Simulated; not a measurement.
# Calculated records

## Random rutile alloy of SiO2 and TiO2 (480 atoms): from LDA to hybrid functionals

The cell holds 480 atoms: 133 Si, 320 O and 27 Ti. Cell: a = 16.996 Å, b = 16.996 Å, c = 13.573 Å, α = 90.0°, β = 90.0°, γ = 90.0°. It derives from SiO2 (rutile) and TiO2, repeated 4×4×5. rutile SiO2, 4 x 4 x 5 conventional cells, 27 of 160 Si sites given to Ti at random (x = 0.169), lattice by Vegard's rule (cell 4.249, 4.249, 2.715, 90, 90, 90); not relaxed, displaced by a Gaussian of 0.02 A.

| Property | Result |
| --- | --- |
| method | Kohn-Sham DFT, PBE, PAW (set soft_2), plane waves (and 8 further levels or steps) |
| program | unnamed code |
| settings of one run | cutoff 420 eV, 1×1×1 k-mesh, fixed occupations, threads 32, repeats 1×1×1, PAW set soft 2 |
| cost | 9 runs, 16 min in all on 1 × NVIDIA GB200 with 32 threads of Arm Neoverse V2, shared host (the runs of this entry) |
| notes | One k-point samples the zone, so gaps and level spacings can miss the band edges. The geometry was built by rule, was displaced at random and isn’t relaxed at this level: its force components are 1.5 eV/Å r.m.s. The host structure and its lattice constant were typed by rule, without a check against the phase diagram. |
| free energy per atom | -695.9454 eV/atom |
| density | 4.298 g/cm³ |
| pressure | 15.13 GPa |
| r.m.s. force component | 1.51 eV/Å |
| spacing of highest filled and lowest empty level | 2.429 eV |
| wall time of the 9 DFT runs | 16 min |

In order of size, the gap is 2.28 eV (LDA), 2.35 eV (PBEsol), 2.43 eV (PBE), 2.94 eV (r2SCAN), 4.33 eV (HSE06), 4.59 eV (B3LYP) and 5.11 eV (PBE0). Among the changes of functional, dispersion, potentials or spin set against this reference that can be judged, functional LDA moves the forces most, by 97 meV/Å r.m.s. (6.4 %). Left aside here: functional HSE06, support functions (82 meV/Å) and functional PBE0, support functions (82 meV/Å).

[Hosts, paths, dates, database ids (printed as entryN), source tags and the programs' standing remarks are cut or masked in the printed files.]
